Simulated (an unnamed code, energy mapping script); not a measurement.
# Spin model of GdTe in the rock-salt structure from collinear orders, part 2 of 2

Aim: the exchange couplings of GdTe in the rock-salt structure from the energies of a few collinear orders, and the ordering temperature that they give.

RPBE with U = 6 eV on Gd f, ortho-atomic projectors; plane waves, U on orthogonalised atomic orbitals unless named otherwise, collinear spin, no spin–orbit coupling.

So far. Step 4 (Run 2 (compensated +−; cell A, 4 atoms)): The run ends antiferromagnetic, 8.02 meV a magnetic atom above the parallel order of its cell (energies taken at zero occupation width, not the printed F). Step 5 (Parallel start in cell B (4 atoms)): The run ends ferromagnetic. For each magnetic atom its energy differs from the parallel run of the first cell by 2.02 meV, an error that one common reference would have brought in.

## Step 6: Order 4: compensated +−, cell B of 4 atoms

This order reverses 6 of the 12 neighbours at 4.41 Å and 6 of the 6 neighbours at 6.24 Å, counted for an average magnetic atom.

Contents of input.yaml:

```yaml
crystal:
  lattice:
    - [0.0, -3.117913849, -3.117913849]
    - [-3.117913849, 0.0, -3.117913849]
    - [3.117913849, 3.117913849, -6.235827698]
  atoms:
    - { symbol: Gd, position: [0.5, 0.5, 0.5], spin: 7.0 }
    - { symbol: Gd, position: [0.0, 0.0, 0.0], spin: -7.0 }
    - { symbol: Te, position: [0.75, 0.75, 0.75] }
    - { symbol: Te, position: [0.25, 0.25, 0.25] }
magnetization:
  spin_polarized: true
kpoints:
  mp_grid: { grid: [10, 10, 10] }
hamiltonian:
  xc: rpbe
  hubbard:
    sites:
      - { species: Gd, l: f, u_eff: 6.0 }
      - { site: 0, l: f, u_eff: 6.0, starting_ns: [{ spin: up, occupation_matrix: gd1_major }, { spin: down, occupation_matrix: gd1_minor }] }
      - { site: 1, l: f, u_eff: 6.0, starting_ns: [{ spin: up, occupation_matrix: gd1_minor }, { spin: down, occupation_matrix: gd1_major }] }
    projectors: ortho-atomic
    occupation_matrices:
      gd1_major:
        matrix:
          - [0.999, 0.0, 0.0, 0.0, 0.0, 0.0, 0.0]
          - [0.0, 0.999, 0.0, 0.0, 0.0, 0.0, 0.0]
          - [0.0, 0.0, 0.999, 0.0, 0.0, 0.0, 0.0]
          - [0.0, 0.0, 0.0, 0.999, 0.0, 0.0, 0.0]
          - [0.0, 0.0, 0.0, 0.0, 0.999, 0.0, 0.0]
          - [0.0, 0.0, 0.0, 0.0, 0.0, 0.999, 0.0]
          - [0.0, 0.0, 0.0, 0.0, 0.0, 0.0, 0.999]
      gd1_minor:
        matrix:
          - [0.006, 0.0, 0.0, 0.0, 0.0, 0.0, 0.0]
          - [0.0, 0.004, 0.0, 0.0, 0.0, -0.002, 0.0]
          - [0.0, 0.0, 0.004, 0.0, 0.0, 0.0, 0.002]
          - [0.0, 0.0, 0.0, 0.003, 0.0, 0.0, 0.0]
          - [0.0, 0.0, 0.0, 0.0, 0.001, 0.0, 0.0]
          - [0.0, -0.002, 0.0, 0.0, 0.0, 0.005, 0.0]
          - [0.0, 0.0, 0.002, 0.0, 0.0, 0.0, 0.005]
scf:
  occupations: { method: fermi_dirac, width: 0.05 }
output:
  eigenvalues: true
```

Started as:

```console
dft run input.yaml --threads 4 --pin off --max-ram 8192MiB --backend cpu --events-out ev --progress --plain --runs-dir out
```

Numbers of over 12 decimals in the logs are rounded to 6 here.

Log:

```text
[...]
Crystal: 4 atoms, lattice volume = 121.242 Å³
Basis set: ecut = 420 eV, 2413 PW (Γ)
Bands: 50, of which v1, the nominal top of the filled ones, is band 34 counted from 1 (33 counted from 0)
Symmetry: 4 space group operations
k-points: 282 of 1000
[...]
Starting moments: Σ|m| = 14 μB on 2 of 4 sites
[...]
k-point 1 ↑: bands = [... 30 lower, 10.6927, 10.8033, 10.8033, 12.8912, 12.8912, 12.9032, 13.6310, 13.6310, ... 12 higher]
  k-point 2 ↑: bands = [... 30 lower, 10.2309, 10.5669, 10.5669, 12.9624, 12.9866, 12.9866, 13.9493, 13.9493, ... 12 higher]
  k-point 281 ↓: bands = [... 30 lower, 8.9200, 9.3430, 9.4817, 12.4737, 13.2245, 14.7526, 14.7547, 14.8575, ... 12 higher]
Occupation matrices written to <dir>
[key lines of the parts left out:]
SCF converged after 11 iterations
Magnetization: 0.0000 μB (34.0000 up, 34.0000 down)
Free energy (F): -32668.906006 eV
Fermi energy:    13.099979 eV
```

Elapsed: 36 s, on 4 threads of Arm Neoverse V2, shared host; peak memory 2.5 GiB.

The run ends antiferromagnetic, 27.87 meV a magnetic atom below the parallel order of its cell (energies taken at zero occupation width, not the printed F).

## Step 7: Order 5: parallel, cell C of 6 atoms

The parallel order again, as the reference for this cell.

Changes to input.yaml since step 6:

```diff
@@ -2,10 +2,12 @@
   lattice:
-    - [0.0, -3.117913849, -3.117913849]
+    - [0.0, 3.117913849, 3.117913849]
     - [-3.117913849, 0.0, -3.117913849]
-    - [3.117913849, 3.117913849, -6.235827698]
+    - [-6.235827698, -6.235827698, 6.235827698]
   atoms:
-    - { symbol: Gd, position: [0.5, 0.5, 0.5], spin: 7.0 }
-    - { symbol: Gd, position: [0.0, 0.0, 0.0], spin: -7.0 }
-    - { symbol: Te, position: [0.75, 0.75, 0.75] }
-    - { symbol: Te, position: [0.25, 0.25, 0.25] }
+    - { symbol: Gd, position: [0.0, 0.0, 0.0], spin: 7.0 }
+    - { symbol: Gd, position: [0.333333333, 0.666666667, 0.666666667], spin: 7.0 }
+    - { symbol: Gd, position: [0.666666667, 0.333333333, 0.333333333], spin: 7.0 }
+    - { symbol: Te, position: [0.666666667, 0.333333333, 0.833333333] }
+    - { symbol: Te, position: [0.0, 0.0, 0.5] }
+    - { symbol: Te, position: [0.333333333, 0.666666667, 0.166666667] }
 magnetization:
@@ -13,3 +15,3 @@
 kpoints:
-  mp_grid: { grid: [10, 10, 10] }
+  mp_grid: { grid: [10, 10, 4] }
 hamiltonian:
@@ -20,3 +22,4 @@
       - { site: 0, l: f, u_eff: 6.0, starting_ns: [{ spin: up, occupation_matrix: gd1_major }, { spin: down, occupation_matrix: gd1_minor }] }
-      - { site: 1, l: f, u_eff: 6.0, starting_ns: [{ spin: up, occupation_matrix: gd1_minor }, { spin: down, occupation_matrix: gd1_major }] }
+      - { site: 1, l: f, u_eff: 6.0, starting_ns: [{ spin: up, occupation_matrix: gd1_major }, { spin: down, occupation_matrix: gd1_minor }] }
+      - { site: 2, l: f, u_eff: 6.0, starting_ns: [{ spin: up, occupation_matrix: gd1_major }, { spin: down, occupation_matrix: gd1_minor }] }
     projectors: ortho-atomic
```

Log:

```text
[...]
Crystal: 6 atoms, lattice volume = 181.863 Å³
Basis set: ecut = 420 eV, 3595 PW (Γ)
Bands: 74, of which v1, the nominal top of the filled ones, is band 51 counted from 1 (50 counted from 0)
Symmetry: 12 space group operations
k-points: 117 of 400
[...]
Starting moments: Σ|m| = 21 μB on 3 of 6 sites
[...]
k-point 0 ↑: bands = [... 47 lower, 3.6136, 3.6136, 3.6151, 3.6151, 7.6529, 7.6529, 9.2302, 9.2302, ... 19 higher]
  k-point 1 ↑: bands = [... 47 lower, 3.6126, 3.6133, 3.6139, 3.6517, 7.0935, 8.4696, 8.9849, 8.9849, ... 19 higher]
  k-point 2 ↑: bands = [... 47 lower, 3.6129, 3.6129, 3.6140, 3.6699, 6.8905, 8.9018, 8.9018, 9.4447, ... 19 higher]
  k-point 116 ↓: bands = [... 47 lower, 14.8872, 14.9055, 14.9055, 14.9113, 14.9113, 14.9223, 14.9225, 14.9816, ... 19 higher]
Occupation matrices written to <dir>
[key lines of the parts left out:]
SCF converged after 12 iterations
Magnetization: 21.9891 μB (61.9945 up, 40.0055 down)
Free energy (F): -49003.278906 eV
Fermi energy:    13.143574 eV
```

The job ended after 62 s (4 threads; peak memory 2.5 GiB).

The run ends ferromagnetic. For each magnetic atom its energy differs from the parallel run of the first cell by 0.94 meV, an error that one common reference would have brought in.

## Step 8: Uncompensated ++− start in cell C (6 atoms)

This order reverses 4 of the 12 neighbours at 4.41 Å and 4 of the 6 neighbours at 6.24 Å, counted for an average magnetic atom.

Changes to input.yaml since step 7:

```diff
@@ -8,3 +8,3 @@
     - { symbol: Gd, position: [0.333333333, 0.666666667, 0.666666667], spin: 7.0 }
-    - { symbol: Gd, position: [0.666666667, 0.333333333, 0.333333333], spin: 7.0 }
+    - { symbol: Gd, position: [0.666666667, 0.333333333, 0.333333333], spin: -7.0 }
     - { symbol: Te, position: [0.666666667, 0.333333333, 0.833333333] }
@@ -23,3 +23,3 @@
       - { site: 1, l: f, u_eff: 6.0, starting_ns: [{ spin: up, occupation_matrix: gd1_major }, { spin: down, occupation_matrix: gd1_minor }] }
-      - { site: 2, l: f, u_eff: 6.0, starting_ns: [{ spin: up, occupation_matrix: gd1_major }, { spin: down, occupation_matrix: gd1_minor }] }
+      - { site: 2, l: f, u_eff: 6.0, starting_ns: [{ spin: up, occupation_matrix: gd1_minor }, { spin: down, occupation_matrix: gd1_major }] }
     projectors: ortho-atomic
```

Log:

```text
[...]
Crystal: 6 atoms, lattice volume = 181.863 Å³
Basis set: ecut = 420 eV, 3595 PW (Γ)
Bands: 74, of which v1, the nominal top of the filled ones, is band 51 counted from 1 (50 counted from 0)
Symmetry: 4 space group operations
k-points: 117 of 400
[...]
Starting moments: Σ|m| = 21 μB on 3 of 6 sites
[...]
k-point 1 ↑: bands = [... 47 lower, 9.0307, 9.6655, 9.6655, 10.4175, 10.6712, 10.6712, 12.7950, 12.8077, ... 19 higher]
  k-point 2 ↑: bands = [... 47 lower, 9.3806, 9.5426, 10.0762, 10.0762, 10.2376, 10.2376, 12.8262, 12.9189, ... 19 higher]
  k-point 116 ↓: bands = [... 47 lower, 12.4697, 14.5225, 14.6965, 14.7990, 14.8069, 14.8810, 14.8857, 14.8976, ... 19 higher]
Occupation matrices written to <dir>
[key lines of the parts left out:]
SCF converged after 13 iterations
Magnetization: 7.3714 μB (54.6857 up, 47.3143 down)
Free energy (F): -49003.310408 eV
Fermi energy:    13.136104 eV
```

The job ended after 78 s (4 threads; peak memory 2.6 GiB; 5.1 min of CPU time).

The run ends ferrimagnetic, 10.39 meV a magnetic atom below the parallel order of its cell (energies taken at zero occupation width, not the printed F).

## Step 9: Order 7: parallel, cell D of 6 atoms

A new cell needs its own zero of energy.

This run holds the same structure in another cell (c 10.801 → 9.860 Å, α 90.0 → 102.9°, β 90.0 → 102.9°, γ 120.0 → 90.0°).

Changes to input.yaml since step 8:

```diff
@@ -3,11 +3,11 @@
     - [0.0, 3.117913849, 3.117913849]
-    - [-3.117913849, 0.0, -3.117913849]
-    - [-6.235827698, -6.235827698, 6.235827698]
+    - [0.0, 3.117913849, -3.117913849]
+    - [-9.353741547, -3.117913849, 0.0]
   atoms:
     - { symbol: Gd, position: [0.0, 0.0, 0.0], spin: 7.0 }
-    - { symbol: Gd, position: [0.333333333, 0.666666667, 0.666666667], spin: 7.0 }
-    - { symbol: Gd, position: [0.666666667, 0.333333333, 0.333333333], spin: -7.0 }
-    - { symbol: Te, position: [0.666666667, 0.333333333, 0.833333333] }
-    - { symbol: Te, position: [0.0, 0.0, 0.5] }
-    - { symbol: Te, position: [0.333333333, 0.666666667, 0.166666667] }
+    - { symbol: Gd, position: [0.333333333, 0.333333333, 0.666666667], spin: 7.0 }
+    - { symbol: Gd, position: [0.666666667, 0.666666667, 0.333333333], spin: 7.0 }
+    - { symbol: Te, position: [0.833333333, 0.833333333, 0.666666667] }
+    - { symbol: Te, position: [0.166666667, 0.166666667, 0.333333333] }
+    - { symbol: Te, position: [0.5, 0.5, 0.0] }
 magnetization:
@@ -15,3 +15,3 @@
 kpoints:
-  mp_grid: { grid: [10, 10, 4] }
+  mp_grid: { grid: [9, 9, 9] }
 hamiltonian:
@@ -23,3 +23,3 @@
       - { site: 1, l: f, u_eff: 6.0, starting_ns: [{ spin: up, occupation_matrix: gd1_major }, { spin: down, occupation_matrix: gd1_minor }] }
-      - { site: 2, l: f, u_eff: 6.0, starting_ns: [{ spin: up, occupation_matrix: gd1_minor }, { spin: down, occupation_matrix: gd1_major }] }
+      - { site: 2, l: f, u_eff: 6.0, starting_ns: [{ spin: up, occupation_matrix: gd1_major }, { spin: down, occupation_matrix: gd1_minor }] }
     projectors: ortho-atomic
```

Log:

```text
[...]
Crystal: 6 atoms, lattice volume = 181.863 Å³
Basis set: ecut = 420 eV, 3615 PW (Γ)
Bands: 74, of which v1, the nominal top of the filled ones, is band 51 counted from 1 (50 counted from 0)
Symmetry: 24 space group operations
k-points: 125 of 729
[...]
Starting moments: Σ|m| = 21 μB on 3 of 6 sites
[...]
k-point 0 ↑: bands = [... 47 lower, 3.6051, 3.6136, 3.6139, 3.6139, 7.9689, 7.9689, 9.9933, 9.9933, ... 19 higher]
  k-point 1 ↑: bands = [... 47 lower, 3.6076, 3.6133, 3.6136, 3.6136, 7.9989, 8.0169, 9.9641, 9.9641, ... 19 higher]
  k-point 2 ↑: bands = [... 47 lower, 3.6096, 3.6122, 3.6127, 3.6127, 8.0766, 8.1618, 9.9480, 9.9480, ... 19 higher]
  k-point 124 ↓: bands = [... 47 lower, 14.9038, 14.9058, 14.9063, 14.9092, 14.9107, 14.9120, 14.9131, 14.9416, ... 19 higher]
Occupation matrices written to <dir>
[key lines of the parts left out:]
SCF converged after 12 iterations
Magnetization: 21.8988 μB (61.9494 up, 40.0506 down)
Free energy (F): -49003.275732 eV
Fermi energy:    13.151446 eV
```

Run time: 70 s. Hardware: 4 threads; peak memory 2.7 GiB; 4.5 min of CPU time.

The run ends ferromagnetic. For each magnetic atom its energy differs from the parallel run of the first cell by 2.25 meV, an error that one common reference would have brought in.

## Step 10: Uncompensated ++− start in cell D (6 atoms)

This order reverses 5.33 of the 12 neighbours at 4.41 Å and 1.33 of the 6 neighbours at 6.24 Å, counted for an average magnetic atom.

Changes to input.yaml since step 9:

```diff
@@ -8,3 +8,3 @@
     - { symbol: Gd, position: [0.333333333, 0.333333333, 0.666666667], spin: 7.0 }
-    - { symbol: Gd, position: [0.666666667, 0.666666667, 0.333333333], spin: 7.0 }
+    - { symbol: Gd, position: [0.666666667, 0.666666667, 0.333333333], spin: -7.0 }
     - { symbol: Te, position: [0.833333333, 0.833333333, 0.666666667] }
@@ -23,3 +23,3 @@
       - { site: 1, l: f, u_eff: 6.0, starting_ns: [{ spin: up, occupation_matrix: gd1_major }, { spin: down, occupation_matrix: gd1_minor }] }
-      - { site: 2, l: f, u_eff: 6.0, starting_ns: [{ spin: up, occupation_matrix: gd1_major }, { spin: down, occupation_matrix: gd1_minor }] }
+      - { site: 2, l: f, u_eff: 6.0, starting_ns: [{ spin: up, occupation_matrix: gd1_minor }, { spin: down, occupation_matrix: gd1_major }] }
     projectors: ortho-atomic
```

Log:

```text
[...]
Crystal: 6 atoms, lattice volume = 181.863 Å³
Basis set: ecut = 420 eV, 3615 PW (Γ)
Bands: 74, of which v1, the nominal top of the filled ones, is band 51 counted from 1 (50 counted from 0)
Symmetry: 8 space group operations
k-points: 125 of 729
[...]
Starting moments: Σ|m| = 21 μB on 3 of 6 sites
[...]
k-point 1 ↑: bands = [... 47 lower, 9.9703, 10.0478, 10.0478, 10.7263, 10.8826, 10.8826, 11.2823, 11.6927, ... 19 higher]
  k-point 2 ↑: bands = [... 47 lower, 9.9537, 10.1143, 10.1143, 10.2603, 10.7650, 10.7650, 11.2268, 11.8065, ... 19 higher]
  k-point 124 ↓: bands = [... 47 lower, 12.5758, 13.2447, 14.3628, 14.5701, 14.6547, 14.8514, 14.8771, 14.8927, ... 19 higher]
Occupation matrices written to <dir>
[key lines of the parts left out:]
SCF converged after 13 iterations
Magnetization: 7.3289 μB (54.6644 up, 47.3356 down)
Free energy (F): -49003.299356 eV
Fermi energy:    13.136931 eV
```

Wall time 85 s (4 threads); peak memory 2.7 GiB.

The run ends ferrimagnetic, 8.36 meV a magnetic atom below the parallel order of its cell (energies taken at zero occupation width, not the printed F).

## Step 11: The fit

Each energy difference is a sum of couplings weighted by the pairs that the order reverses. A few near shells are fitted to the differences by least squares. Energies are those extrapolated to zero occupation width, not the free energies F.

The orders side by side; each is measured from the parallel order in the same cell and on the same mesh:

```
                      order  atoms  energy (meV a magnetic atom)  moments (μB)  moments kept as typed  opposed neighbours at 4.41, 6.24 Å
         parallel in cell A      4                          0.00          7.18                    yes                                0, 0
   compensated +− in cell A      4                          8.02          7.15                    yes                                8, 0
         parallel in cell B      4                          0.00          7.17                    yes                                0, 0
   compensated +− in cell B      4                        -27.87          7.22                    yes                                6, 6
         parallel in cell C      6                          0.00          7.17                    yes                                0, 0
uncompensated ++− in cell C      6                        -10.39  7.19 to 7.20                    yes                                4, 4
         parallel in cell D      6                          0.00          7.16                    yes                                0, 0
uncompensated ++− in cell D      6                         -8.36          7.17                    yes                          5.33, 1.33
```

Fitted to E = −Σ J e·e over ordered pairs of unit vectors (J > 0 favours parallel moments):

```csv
pair,distance (Å),neighbours,J (meV)
Gd–Gd,4.41,12,0.330
Gd–Gd,6.24,6,-2.41
```

Adding the shell at 7.64 Å gives 0.49, -2.4 and -0.070 meV.

Limits of this fit: it misses the energies by up to 6.2 meV, so no temperature is drawn.

## Step 12: Beside the first set of runs

The first set of orders, under PBE+U (6 eV), took 23 min of CPU time summed over its finished orders (seed run apart), these 30 min.

```csv
quantity,this set,first set
"J at 4.41 Å, meV",0.330,0.310
"J at 6.24 Å, meV",-2.41,-2.33
```

The coupling that led in the first set goes from -2.33 to -2.41 meV.

## Step 13: Summary of results

| Quantity | Value |
| --- | --- |
| lowest order tried | compensated +− in cell B |
| largest fitted value, Gd–Gd at 6.24 Å | -2.41 meV |

What this shows: Of the orders tried, GdTe in the rock-salt structure prefers the order “compensated +− in cell B” under RPBE+U (6 eV), with 6 of 12 neighbours at 4.41 Å and 6 of 6 neighbours at 6.24 Å opposed. The coupling at 6.24 Å is 1.0 times that of the first set, at 1.3 times the CPU time. The largest fitted coupling is the Gd–Gd pair at 6.24 Å, antiferromagnetic at -2.4 meV, across a ligand at about 180°. The orders also reverse pairs at 7.64 and 8.82 Å, which are not fitted, so the fitted values hold their part too. With 4 differences for 2 couplings the fit misses by 6.2 meV at most, which is not small: farther shells, terms beyond the Heisenberg form or the mesh can cause that. In the fitted orders moments change by up to 0.8 % against the parallel run of the same cell, so their size stays put. Every order is gapless on its mesh at this level. In a metal exchange reaches farther, and a short model of fixed moments is less apt. The cell was built from a prototype and relaxed; a distortion that needs a larger cell, or another structure that the compound may prefer, is not captured.

[Logs and program files are shortened in this print: banners, set-up blocks, solver, clock and traceback lines can be left out without a mark of their own.]

[Logs are printed without paths, hosts, clocks, repeated set-up lines and the standing remarks that a program may print on its own settings, such as how far it seeks lower states.]

[Hosts, paths, dates, database ids (printed as entryN), source tags and the programs' standing remarks are cut or masked in the printed files.]

[Where a cell is said to come from a database of computed structures, the database is the Materials Project.]
